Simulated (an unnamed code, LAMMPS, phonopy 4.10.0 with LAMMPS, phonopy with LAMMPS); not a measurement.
# NaLiCl2 (R-3m): interatomic potentials against DFT phonons, part 3 of 4

Aim: how well do published interatomic potentials give the phonons of NaLiCl2 (R-3m)?

unnamed code; DFT PBEsol, scalar-relativistic, plane waves, PAW (first level; the others are named where they enter).

So far, highest frequency (cm⁻¹): step 6 (linear response in the unnamed code) 370.

The structure was built from a prototype and need not be the compound's stable phase.

## Step 9: From forces to phonons, LAMMPS embedded-ion method (alkali halides) (own cell)

Level of this step: embedded-ion method (alkali halides) interatomic potential (phonopy 4.10.0 with LAMMPS).

Forces over shifts give the constants, symmetry fills in the rest, and the drift of the forces is removed so that the acoustic modes vanish at Γ. Only wavevectors that fit the supercell are exact.

File phonons.py:

```python
import numpy as np
import phonopy

ph = phonopy.load('phonopy_disp.yaml', produce_fc=False, is_nac=False)
f = np.load('forces.npy')
ph.forces = f - f.mean(axis=1, keepdims=True)
ph.produce_force_constants()
ph.symmetrize_force_constants()
ph.run_mesh([3, 3, 3], is_gamma_center=True)
for q, w, x in zip(ph.mesh.qpoints, ph.mesh.weights, ph.mesh.frequencies):
    print('q', np.round(q, 4), 'weight', w, 'THz', np.round(x, 3))
ph.run_mesh([15, 15, 15], is_gamma_center=True)
ph.run_thermal_properties(temperatures=[100, 300], cutoff_frequency=0.05)
for t, F, S, C in zip(*ph.thermal_properties.thermal_properties):
    print(f'T {t:.0f} K  F {F:.3f} kJ/mol  S {S:.3f} J/K/mol  Cv {C:.3f} J/K/mol')
```

Run with:

```
> python phonons.py
```

The log of the run:

```text
q [0. 0. 0.] weight 1 THz [-0.     0.     0.     7.182  7.182  9.831  9.831 11.035 11.035 11.086
 12.37  13.14 ]
q [0.3333 0.     0.    ] weight 6 THz [ 4.817  5.79   7.819  8.115  9.301 10.021 10.656 11.56  11.901 12.214
 12.949 13.144]
q [0.3333 0.3333 0.    ] weight 6 THz [ 5.256  5.711  7.216  7.438  8.932 10.401 10.719 11.703 11.791 12.373
 13.142 13.3  ]
q [-0.3333  0.3333  0.    ] weight 6 THz [ 6.579  7.46   8.115  8.715  9.521 10.681 11.465 12.015 12.303 12.927
 13.062 13.109]
q [0.3333 0.3333 0.3333] weight 2 THz [ 3.069  3.069  5.396  6.009  6.009  9.723 10.263 10.263 10.915 10.915
 12.207 13.124]
q [0.6667 0.3333 0.3333] weight 6 THz [ 5.597  5.68   6.818  7.111 10.361 10.4   10.893 11.517 11.825 11.894
 12.964 13.154]
T 100 K  F 23.280 kJ/mol  S 9.640 J/K/mol  Cv 24.813 J/K/mol
T 300 K  F 15.286 kJ/mol  S 69.853 J/K/mol  Cv 80.786 J/K/mol
```

Worked out from the results:

| Property | Result |
| --- | --- |
| mean frequency | 327.8 cm⁻¹ |
| Debye temperature (second moment) | 632 K |
| logarithmic mean frequency | 311.8 cm⁻¹ |
| highest optical zone-centre mode (no LO-TO term) | 438.3 cm⁻¹ |
| lowest optical zone-centre mode | 239.6 cm⁻¹ |
| lowest mode on the q mesh (acoustic ones at the zone centre apart) | 102.4 cm⁻¹ |
| zero-point energy per atom | 60.96 meV |
| heat capacity at 300 K | 20.20 J/(mol atoms K) |
| vibrational entropy at 300 K | 17.47 J/(mol atoms K) |

No LO-TO term; unit eigenvectors of the mass-weighted matrix. Modes at Γ, with each element's share of the kinetic energy:

| mode | frequency (cm⁻¹) | Li % | Na % | Cl % |
| --- | --- | --- | --- | --- |
| 1 | 0.0 | 7 | 23 | 70 |
| 2 | 0.0 | 7 | 23 | 70 |
| 3 | 0.0 | 7 | 23 | 70 |
| 4 | 239.6 | 0 | 0 | 100 |
| 5 | 239.6 | 0 | 0 | 100 |
| 6 | 327.9 | 31 | 61 | 7 |
| 7 | 327.9 | 31 | 61 | 7 |
| 8 | 368.1 | 62 | 16 | 22 |
| 9 | 368.1 | 62 | 16 | 22 |
| 10 | 369.8 | 7 | 64 | 29 |
| 11 | 412.6 | 0 | 0 | 100 |
| 12 | 438.3 | 86 | 13 | 1 |

Displacements in mode 5 (239.6 cm⁻¹), the largest set to 1:
```
Li1  0.00  0.00  0.00
Na2  0.00  0.00  0.00
Cl3  1.00  0.27  0.00
Cl4 -1.00 -0.27  0.00
```

Displacements in mode 9 (368.1 cm⁻¹), the largest set to 1:
```
Li1  1.00  0.00  0.00
Na2  0.28  0.00  0.00
Cl3 -0.19  0.00  0.00
Cl4 -0.19  0.00  0.00
```

Frequencies (cm⁻¹) at each irreducible wavevector; negative means imaginary. Frequencies by wavevector:

| q (fractions) | star | mode 1 | mode 2 | mode 3 | mode 4 | mode 10 | mode 11 | mode 12 |
| --- | --- | --- | --- | --- | --- | --- | --- | --- |
| 0 0 0 | 1 | 0 | 0 | 0 | 239.6 | 369.8 | 412.6 | 438.3 |
| 0.3333 0 0 | 6 | 160.7 | 193.1 | 260.8 | 270.7 | 407.4 | 431.9 | 438.4 |
| 0.3333 0.3333 0 | 6 | 175.3 | 190.5 | 240.7 | 248.1 | 412.7 | 438.4 | 443.6 |
| -0.3333 0.3333 0 | 6 | 219.4 | 248.8 | 270.7 | 290.7 | 431.2 | 435.7 | 437.3 |
| 0.3333 0.3333 0.3333 | 2 | 102.4 | 102.4 | 180 | 200.4 | 364.1 | 407.2 | 437.8 |
| 0.6667 0.3333 0.3333 | 6 | 186.7 | 189.4 | 227.4 | 237.2 | 396.8 | 432.4 | 438.8 |

Phonopy, no LO-TO term. Phonon branches along the path, in cm⁻¹:

| point | branch 1 | branch 2 | branch 3 | branch 4 | branch 9 | branch 10 | branch 11 | branch 12 |
| --- | --- | --- | --- | --- | --- | --- | --- | --- |
| Γ | 0 | 0 | 0 | 240 | 368 | 370 | 413 | 438 |
| halfway | 78 | 78 | 138 | 216 | 366 | 366 | 403 | 441 |
| T | 133 | 133 | 176 | 176 | 362 | 362 | 416 | 431 |
| halfway | 177 | 190 | 207 | 228 | 387 | 395 | 425 | 432 |
| H2 | 214 | 239 | 284 | 287 | 416 | 426 | 436 | 441 |
| jump to H0 | 214 | 239 | 284 | 287 | 416 | 426 | 436 | 441 |
| halfway | 232 | 240 | 259 | 278 | 405 | 420 | 434 | 446 |
| L | 185 | 241 | 267 | 287 | 400 | 423 | 429 | 454 |
| halfway | 132 | 150 | 235 | 254 | 380 | 404 | 416 | 438 |
| Γ | 0 | 0 | 0 | 240 | 368 | 370 | 413 | 438 |
| halfway | 167 | 176 | 241 | 269 | 396 | 410 | 423 | 439 |
| S0 | 217 | 245 | 274 | 292 | 410 | 429 | 436 | 439 |
| jump to S2 | 217 | 245 | 274 | 292 | 410 | 429 | 436 | 439 |
| halfway | 205 | 223 | 270 | 270 | 418 | 418 | 439 | 452 |
| F | 209 | 211 | 242 | 246 | 411 | 424 | 441 | 458 |
| halfway | 140 | 150 | 239 | 250 | 380 | 398 | 426 | 439 |
| Γ | 0 | 0 | 0 | 240 | 368 | 370 | 413 | 438 |

The phonon density of states has structure finer than the step of the table below, so its rows give means over 10 cm⁻¹, whole bins alone (the curve runs from -10 to 481 cm⁻¹). Peaks (cm⁻¹: height): Cl 243.3: 0.0349, 360.7: 0.0333, 410.1: 0.0345; Li 434.9: 0.0834; Na 209.3: 0.00961, 292.7: 0.00885, 360.7: 0.0223, 382.3: 0.0242, 407.1: 0.0219, 437.9: 0.0100.

Phonopy on the run's constants, 17x17x17 mesh, Gaussian sigma 3.5 cm-1. Phonon density of states against wavenumber; means over each step; values in 1/cm⁻¹/cell:

| wavenumber (cm⁻¹) | Cl | Li | Na |
| --- | --- | --- | --- |
| 0 | 3.5e-5 | 0 | 1.1e-5 |
| 10 | 1.2e-5 | 1.5e-7 | 2.2e-6 |
| 20 | 4.8e-5 | 6.0e-6 | 1.6e-5 |
| 30 | 1.9e-4 | 1.5e-5 | 6.2e-5 |
| 40 | 4.4e-4 | 4.0e-5 | 1.4e-4 |
| 50 | 3.0e-4 | 2.6e-5 | 9.8e-5 |
| 60 | 8.8e-4 | 7.9e-5 | 2.9e-4 |
| 70 | 0.00128 | 1.1e-4 | 4.3e-4 |
| 80 | 0.00113 | 9.7e-5 | 3.8e-4 |
| 90 | 0.00189 | 1.5e-4 | 6.4e-4 |
| 100 | 0.00248 | 2.0e-4 | 8.5e-4 |
| 110 | 0.00261 | 1.9e-4 | 9.2e-4 |
| 120 | 0.00400 | 2.7e-4 | 0.00144 |
| 130 | 0.00465 | 2.9e-4 | 0.00171 |
| 140 | 0.00516 | 2.7e-4 | 0.00199 |
| 150 | 0.00677 | 3.4e-4 | 0.00263 |
| 160 | 0.00746 | 3.6e-4 | 0.00296 |
| 170 | 0.00936 | 3.6e-4 | 0.00385 |
| 180 | 0.0125 | 5.1e-4 | 0.00497 |
| 190 | 0.0170 | 5.6e-4 | 0.00706 |
| 200 | 0.0196 | 5.6e-4 | 0.00841 |
| 210 | 0.0230 | 6.3e-4 | 0.00937 |
| 220 | 0.0230 | 6.0e-4 | 0.00845 |
| 230 | 0.0270 | 6.0e-4 | 0.00793 |
| 240 | 0.0330 | 5.8e-4 | 0.00748 |
| 250 | 0.0312 | 5.1e-4 | 0.00700 |
| 260 | 0.0279 | 5.2e-4 | 0.00626 |
| 270 | 0.0203 | 4.7e-4 | 0.00527 |
| 280 | 0.0175 | 5.3e-4 | 0.00599 |
| 290 | 0.0186 | 9.0e-4 | 0.00797 |
| 300 | 0.0171 | 9.5e-4 | 0.00735 |
| 310 | 0.0145 | 6.8e-4 | 0.00569 |
| 320 | 0.0112 | 6.3e-4 | 0.00429 |
| 330 | 0.0142 | 0.00246 | 0.00737 |
| 340 | 0.0164 | 0.00405 | 0.0110 |
| 350 | 0.0205 | 0.00520 | 0.0141 |
| 360 | 0.0305 | 0.00938 | 0.0209 |
| 370 | 0.0203 | 0.0154 | 0.0187 |
| 380 | 0.0215 | 0.0195 | 0.0223 |
| 390 | 0.0209 | 0.0218 | 0.0191 |
| 400 | 0.0270 | 0.0244 | 0.0209 |
| 410 | 0.0324 | 0.0207 | 0.0205 |
| 420 | 0.0185 | 0.0179 | 0.00981 |
| 430 | 0.00612 | 0.0481 | 0.00438 |
| 440 | 0.00634 | 0.0666 | 0.00733 |
| 450 | 0.00253 | 0.0266 | 0.00133 |
| 460 | 4.6e-4 | 0.00557 | 1.8e-4 |
| 470 | 4.4e-6 | 5.9e-5 | 1.1e-6 |

Harmonic thermodynamic functions per atom, summed by phonopy over a mesh off the zone centre; melting is ignored. Thermodynamic functions:

| T (K) | F_vib (meV/atom) | S (J/mol-atom/K) | C_V (J/mol-atom/K) |
| --- | --- | --- | --- |
| 0 | 60.96 | 0 | 0 |
| 50 | 60.93 | 0.299 | 1.003 |
| 100 | 60.32 | 2.416 | 6.205 |
| 200 | 53.98 | 10.08 | 15.94 |
| 300 | 39.59 | 17.47 | 20.2 |
| 400 | 18.21 | 23.57 | 22.09 |
| 500 | -8.91 | 28.62 | 23.06 |
| 600 | -40.84 | 32.88 | 23.61 |
| 700 | -76.86 | 36.54 | 23.96 |
| 800 | -116.4 | 39.76 | 24.18 |
| 900 | -159.2 | 42.62 | 24.34 |
| 1000 | -204.7 | 45.19 | 24.45 |

The highest optical mode at Γ goes from 320 cm⁻¹ in the first level to 438 cm⁻¹, in a cell 3.8 % larger.

## Step 10: Side by side: unnamed-code PBEsol and LAMMPS embedded-ion method (alkali halides) (own cell)

Modes are matched by rank at each shared wavevector, so modes of unlike symmetry can be paired where their order differs.

Numbers from this step:

```
root-mean-square difference : 169.2 cm⁻¹
largest difference          : 221.5 cm⁻¹
```

Mode numbers are those of the first run; the acoustic modes at Γ are left out. Frequencies side by side, by row:

| q (reciprocal lattice) | mode | unnamed-code PBEsol (cm⁻¹) | LAMMPS embedded-ion method (alkali halides) (own cell) (cm⁻¹) |
| --- | --- | --- | --- |
| 0 0 0 | 4 | 115.4 | 239.6 |
| 0 0 0 | 5 | 115.4 | 239.6 |
| 0 0 0 | 6 | 161.3 | 327.9 |
| 0 0 0 | 7 | 161.3 | 327.9 |
| 0 0 0 | 8 | 176.8 | 368.1 |
| 0 0 0 | 9 | 176.8 | 368.1 |
| 0 0 0 | 10 | 182.6 | 369.8 |
| 0 0 0 | 11 | 191.1 | 412.6 |
| 0 0 0 | 12 | 320.3 | 438.3 |

Differences on the mesh leave out the acoustic modes at Γ and count each listed wavevector once.

The two meshes share Γ alone, where the optical modes differ by 221.5 cm⁻¹ at most.

## Step 11: Thermal expansion, LAMMPS embedded-ion method (alkali halides) (own cell)

Phonon frequencies change with the volume, most of them softening as the cell grows, which shifts the minimum of the free energy with temperature; eight volumes from 97 to 107.5 % of the relaxed one are tried.

File qha.py:

```python
import os
import numpy as np
from ase.io import read, write
from ase.calculators.lammpslib import LAMMPSlib
import json
from ase import Atoms
from ase.constraints import FixSymmetry
from ase.filters import FrechetCellFilter
from ase.optimize import BFGS
from phonopy import Phonopy, PhonopyQHA
from phonopy.structure.atoms import PhonopyAtoms

def calculator(label):
    return LAMMPSlib(lmpcmds=['pair_style eim', 'pair_coeff * * Li Na Cl ffield.eim Li Na Cl'],
                     atom_types={'Li': 1, 'Na': 2, 'Cl': 3}, lammps_header=['units metal', 'atom_style charge', 'atom_modify map array sort 0 0'], log_file=label + '.lammps', keep_alive=True)

def forces_on(cells, stem):
    out = []
    for i, c in enumerate(cells):
        if c is None:
            out.append(np.zeros((natoms, 3)))
            continue
        atoms = Atoms(c.symbols, cell=c.cell, scaled_positions=c.scaled_positions, pbc=True)
        atoms.calc = calculator(stem)
        f = atoms.get_forces()
        out.append(f - f.mean(axis=0))
    return np.array(out)

S = [3, 3, 3]
start = read('POSCAR')
n, natoms = len(start), len(start) * 27
temperatures = np.arange(0, 1011, 10.0)
volumes, energies, F, entropy, cv, top = [], [], [], [], [], []
for x in [0.97, 0.985, 1.0, 1.015, 1.03, 1.045, 1.06, 1.075]:
    atoms = start.repeat(S)
    atoms.set_cell(atoms.cell * x ** (1 / 3), scale_atoms=True)
    atoms.calc = calculator('static')
    atoms.set_constraint(FixSymmetry(atoms, symprec=1e-3))
    BFGS(FrechetCellFilter(atoms, constant_volume=True), logfile=None).run(fmax=0.002, steps=60)
    energy = atoms.get_potential_energy()
    cell = atoms.cell[:] / np.array(S)[:, None]
    unit = PhonopyAtoms(symbols=start.get_chemical_symbols(), cell=cell, positions=atoms.positions[:n])
    ph = Phonopy(unit, supercell_matrix=S, primitive_matrix='P', symprec=1e-4)
    ph.generate_displacements(distance=0.02)
    ph.forces = forces_on(ph.supercells_with_displacements, 'disp')
    ph.produce_force_constants()
    ph.symmetrize_force_constants()
    ph.run_mesh([14, 14, 14])
    low, high = ph.mesh.frequencies.min(), ph.mesh.frequencies.max()
    print(f'V/V0 {x:.3f}  E {energy / 27:.6f} eV  lowest {low:.3f} THz  highest {high:.3f} THz', flush=True)
    if low < -0.05:
        continue
    ph.run_thermal_properties(temperatures=temperatures)
    d = ph.get_thermal_properties_dict()
    volumes.append(atoms.get_volume() / 27)
    energies.append(energy / 27)
    F.append(d['free_energy'])
    entropy.append(d['entropy'])
    cv.append(d['heat_capacity'])
    top.append(high)
if len(volumes) < 5:
    raise RuntimeError('too few stable volumes for a fit')
qha = PhonopyQHA(volumes=volumes, electronic_energies=energies, temperatures=temperatures, free_energy=np.array(F).T,
                 cv=np.array(cv).T, entropy=np.array(entropy).T, eos='vinet', t_max=1000)
print('static bulk modulus', round(qha.bulk_modulus * 160.2177, 2), 'GPa')
rows = list(zip(temperatures, qha.volume_temperature, qha.thermal_expansion, qha.bulk_modulus_temperature, qha.heat_capacity_P_numerical, qha.gruneisen_temperature))
for t, v, a, b, cp, g in rows[::10]:
    print(f'T {t:5.0f} K  V {v:9.4f} A^3  alpha_V {a * 1e6:8.3f} 1e-6/K  B {b:8.2f} GPa  Cp {cp:8.3f} J/K/mol  gamma {g:7.3f}')
json.dump(dict(rows=np.array(rows).tolist(), volumes=volumes, energies=energies, top=top, b0=qha.bulk_modulus * 160.2177), open('qha.json', 'w'))
```

File POSCAR:

```
Li Na Cl
 1.0000000000000000
     1.9074605790318482    1.1012728954393034    6.2661090970708218
    -1.9074605790318462    1.1012728954393027    6.2661090970708218
     0.0000000000000000   -2.2025457408786044    6.2661091058583551
 Li  Na  Cl 
   1   1   2
Direct
  0.0000000000000000 -0.0000000000000000 -0.0000000000000000
  0.4999999999999999  0.4999999999999999  0.5000000000000000
  0.2547030000000000  0.2547030000000000  0.2547030000000001
  0.7452970000000001  0.7452969999999998  0.7452970000000000
```

Run with:

```
> python qha.py
```

The log of the run:

```text
V/V0 0.970  E -13.462505 eV  lowest 0.343 THz  highest 15.216 THz
V/V0 0.985  E -13.484668 eV  lowest 0.355 THz  highest 14.245 THz
V/V0 1.000  E -13.492185 eV  lowest 0.344 THz  highest 13.743 THz
V/V0 1.015  E -13.485087 eV  lowest 0.333 THz  highest 13.179 THz
V/V0 1.030  E -13.465830 eV  lowest 0.323 THz  highest 12.778 THz
V/V0 1.045  E -13.434384 eV  lowest 0.310 THz  highest 12.441 THz
V/V0 1.060  E -13.391963 eV  lowest 0.297 THz  highest 12.148 THz
V/V0 1.075  E -13.339680 eV  lowest 0.283 THz  highest 11.886 THz
static bulk modulus 125.39 GPa
T     0 K  V   79.7224 A^3  alpha_V    0.000 1e-6/K  B   123.57 GPa  Cp    0.000 J/K/mol  gamma   0.000
T   100 K  V   79.7339 A^3  alpha_V    6.546 1e-6/K  B   123.17 GPa  Cp   26.245 J/K/mol  gamma   1.481
T   200 K  V   79.8536 A^3  alpha_V   22.170 1e-6/K  B   120.55 GPa  Cp   65.996 J/K/mol  gamma   1.967
T   300 K  V   80.0673 A^3  alpha_V   30.393 1e-6/K  B   116.55 GPa  Cp   83.611 J/K/mol  gamma   2.083
T   400 K  V   80.3324 A^3  alpha_V   35.474 1e-6/K  B   111.46 GPa  Cp   92.050 J/K/mol  gamma   2.142
T   500 K  V   80.6359 A^3  alpha_V   39.977 1e-6/K  B   105.11 GPa  Cp   97.060 J/K/mol  gamma   2.194
T   600 K  V   80.9793 A^3  alpha_V   45.249 1e-6/K  B    97.29 GPa  Cp  100.841 J/K/mol  gamma   2.258
T   700 K  V   81.3746 A^3  alpha_V   52.646 1e-6/K  B    87.71 GPa  Cp  104.525 J/K/mol  gamma   2.348
T   800 K  V   81.8484 A^3  alpha_V   64.565 1e-6/K  B    75.92 GPa  Cp  109.325 J/K/mol  gamma   2.484
T   900 K  V   82.4603 A^3  alpha_V   87.257 1e-6/K  B    61.22 GPa  Cp  117.991 J/K/mol  gamma   2.711
T  1000 K  V   83.3794 A^3  alpha_V  145.727 1e-6/K  B    42.32 GPa  Cp  142.748 J/K/mol  gamma   3.150
```

Numbers from this step:

| Item | Value |
| --- | --- |
| volume expansion coefficient at 300 K | 30.39 1e-6/K |
| thermodynamic Grüneisen parameter at 300 K | 2.083 |
| bulk modulus at 300 K | 116.5 GPa |
| static bulk modulus | 125.4 GPa |

Volumes computed:

| volume (Å³/atom) | static energy less the lowest (meV/atom) | highest mode on the 14³ mesh (cm⁻¹) |
| --- | --- | --- |
| 19.15 | 7.42 | 507.5 |
| 19.45 | 1.88 | 475.2 |
| 19.74 | 0 | 458.4 |
| 20.04 | 1.77 | 439.6 |
| 20.34 | 6.59 | 426.2 |
| 20.63 | 14.45 | 415 |
| 20.93 | 25.06 | 405.2 |
| 21.23 | 38.13 | 396.5 |

Quasi-harmonic results:

| T (K) | volume (Å³/atom) | alpha_V (1e-6/K) | B (GPa) | C_P (J/mol-atom/K) | Grueneisen parameter |
| --- | --- | --- | --- | --- | --- |
| 0 | 19.93 | 0 | 123.6 | 0 | – |
| 100 | 19.93 | 6.55 | 123.2 | 6.561 | 1.481 |
| 200 | 19.96 | 22.17 | 120.5 | 16.5 | 1.967 |
| 300 | 20.02 | 30.39 | 116.5 | 20.9 | 2.083 |
| 400 | 20.08 | 35.47 | 111.5 | 23.01 | 2.142 |
| 500 | 20.16 | 39.98 | 105.1 | 24.27 | 2.194 |
| 600 | 20.24 | 45.25 | 97.29 | 25.21 | 2.258 |
| 700 | 20.34 | 52.65 | 87.71 | 26.13 | 2.348 |
| 800 | 20.46 | 64.56 | 75.92 | 27.33 | 2.484 |
| 900 | 20.62 | 87.26 | 61.22 | 29.5 | 2.711 |

Quasi-harmonic, Vinet fit. Table of volume expansion coefficient by temperature:

| temperature (K) | volume expansion coefficient (1e-6/K) |
| --- | --- |
| 0 | 0 |
| 50 | 0.402 |
| 100 | 6.55 |
| 150 | 15.3 |
| 200 | 22.2 |
| 250 | 26.9 |
| 300 | 30.4 |
| 350 | 33.1 |
| 400 | 35.5 |
| 450 | 37.7 |
| 500 | 40.0 |
| 550 | 42.4 |
| 600 | 45.2 |
| 650 | 48.6 |
| 700 | 52.6 |
| 750 | 57.8 |
| 800 | 64.6 |
| 850 | 73.8 |
| 900 | 87.3 |

At 300 K the volume expansion is 30.39 × 10⁻⁶ K⁻¹, with a Grüneisen parameter of 2.1; zero-point motion and heat have moved the bulk modulus from 125.4 to 116.5 GPa. This potential is several times too stiff, which these numbers inherit. Above 900 K the fitted expansion runs away, as the minimum of the free energy flattens out, and is not shown. A bulk modulus that falls by more than a third marks the end of what the quasi-harmonic picture can hold.

## Step 12: Three-phonon scattering, LAMMPS embedded-ion method (alkali halides) (own cell)

Heat is carried by phonons until they scatter; pairs of atoms within 4.5 Å are displaced together for the third-order constants that set the scattering.

File kappa.py:

```python
import os
import numpy as np
from ase.io import read, write
from ase.calculators.lammpslib import LAMMPSlib
import json
from ase import Atoms
from phono3py import Phono3py
from phonopy.interface.calculator import read_crystal_structure

def calculator(label):
    return LAMMPSlib(lmpcmds=['pair_style eim', 'pair_coeff * * Li Na Cl ffield.eim Li Na Cl'],
                     atom_types={'Li': 1, 'Na': 2, 'Cl': 3}, lammps_header=['units metal', 'atom_style charge', 'atom_modify map array sort 0 0'], log_file=label + '.lammps', keep_alive=True)

def forces_on(cells, stem):
    out = []
    for i, c in enumerate(cells):
        if c is None:
            out.append(np.zeros((natoms, 3)))
            continue
        atoms = Atoms(c.symbols, cell=c.cell, scaled_positions=c.scaled_positions, pbc=True)
        atoms.calc = calculator(stem)
        f = atoms.get_forces()
        out.append(f - f.mean(axis=0))
    return np.array(out)

cell, info = read_crystal_structure('POSCAR', interface_mode='vasp')
ph3 = Phono3py(cell, supercell_matrix=[3, 3, 3], primitive_matrix='P')
ph3.generate_displacements(distance=0.03, cutoff_pair_distance=4.5)
cells = ph3.supercells_with_displacements
natoms = len(ph3.supercell)
print(sum(c is not None for c in cells), 'displaced supercells of', natoms, 'atoms', flush=True)
ph3.forces = forces_on(cells, 'disp')
ph3.produce_fc3()
ph3.produce_fc2()
ph3.symmetrize_fc3()
ph3.symmetrize_fc2()
ph3.mesh_numbers = [12, 12, 12]
ph3.init_phph_interaction()
ph3.run_thermal_conductivity(temperatures=[100, 200, 300, 400, 600, 800], is_isotope=False)
tc = ph3.thermal_conductivity
for t, k in zip(tc.temperatures, tc.kappa[0]):
    print(f'T {t:5.0f} K  kappa (xx yy zz yz xz xy)', np.round(k, 3), 'W/mK')
json.dump(dict(kappa=tc.kappa[0].tolist(), freq=tc.frequencies.tolist(), gamma=tc.gamma[0, 2].tolist(), mode_kappa=tc.mode_kappa[0, 2, :, :, :3].mean(-1).tolist(),
               velocity=np.linalg.norm(tc.group_velocities, axis=-1).tolist(), points=int(tc.grid_weights.sum()), cells=sum(c is not None for c in cells)), open('kappa.json', 'w'))
```

POSCAR is that of step 11.

Run with:

```
> OMP_NUM_THREADS=2 python kappa.py
```

The log of the run:

```text
252 displaced supercells of 108 atoms
T   100 K  kappa (xx yy zz yz xz xy) [45.602 45.602 54.715  0.    -0.    -0.   ] W/mK
T   200 K  kappa (xx yy zz yz xz xy) [15.383 15.383 18.276  0.    -0.    -0.   ] W/mK
T   300 K  kappa (xx yy zz yz xz xy) [ 9.834  9.834 11.58   0.    -0.    -0.   ] W/mK
T   400 K  kappa (xx yy zz yz xz xy) [ 7.31   7.31   8.569  0.    -0.    -0.   ] W/mK
T   600 K  kappa (xx yy zz yz xz xy) [ 4.854  4.854  5.668  0.    -0.    -0.   ] W/mK
T   800 K  kappa (xx yy zz yz xz xy) [ 3.638  3.638  4.241  0.    -0.    -0.   ] W/mK
```

Numbers from this step:

```yaml
lattice_thermal_conductivity_at_300_k: 10.42 W/(m K)
mean_free_path_below_which_half_the_heat_is_carried: 12.1 nm
```

Relaxation-time approximation, tetrahedra, no isotope scattering. Lattice thermal conductivity against temperature; values in W/(m K):

| temperature (K) | xx | zz |
| --- | --- | --- |
| 100 | 45.6 | 54.7 |
| 200 | 15.4 | 18.3 |
| 300 | 9.83 | 11.6 |
| 400 | 7.31 | 8.57 |
| 600 | 4.85 | 5.67 |
| 800 | 3.64 | 4.24 |

Table of cumulative conductivity at 300 K (mean of xx, yy, zz) by wavenumber:

| wavenumber (cm⁻¹) | cumulative conductivity at 300 K (mean of xx, yy, zz) (W/(m K)) |
| --- | --- |
| 0 | 0 |
| 24 | 0 |
| 47 | 0.406 |
| 63 | 1.08 |
| 86 | 1.51 |
| 110 | 2.78 |
| 134 | 3.52 |
| 157 | 4.17 |
| 173 | 4.66 |
| 197 | 5.25 |
| 220 | 6.08 |
| 244 | 6.74 |
| 267 | 7.51 |
| 291 | 8.28 |
| 307 | 8.69 |
| 330 | 9.25 |
| 354 | 9.66 |
| 377 | 10.00 |
| 401 | 10.3 |
| 417 | 10.4 |
| 440 | 10.4 |
| 464 | 10.4 |

Three-phonon scattering, over irreducible modes of the mesh. Lifetimes at 300 K:

| from (cm⁻¹) | to (cm⁻¹) | median lifetime (ps) |
| --- | --- | --- |
| 0 | 38 | 8.81 |
| 38 | 77 | 6.94 |
| 77 | 115 | 4 |
| 115 | 153 | 2.16 |
| 153 | 191 | 1.6 |
| 191 | 230 | 1.76 |
| 230 | 268 | 1.83 |
| 268 | 306 | 2.24 |
| 306 | 345 | 2.84 |
| 345 | 383 | 2.55 |
| 383 | 421 | 1.14 |
| 421 | 459 | 0.548 |

Above 300 K the conductivity falls as T^-1.01, as three-phonon scattering should give. Half of the heat at 300 K travels in modes with free paths under 12 nm. This potential is several times too stiff, which these numbers inherit.

(Part 3 of 4 ends here.)

[Host names and launcher messages were left out of these logs when they were recorded.]

[Logs are printed without paths, hosts, clocks, repeated set-up lines and the standing remarks that a program may print on its own settings, such as how far it seeks lower states.]

[Hosts, paths, dates, database ids (printed as entryN), source tags and the programs' standing remarks are cut or masked in the printed files.]
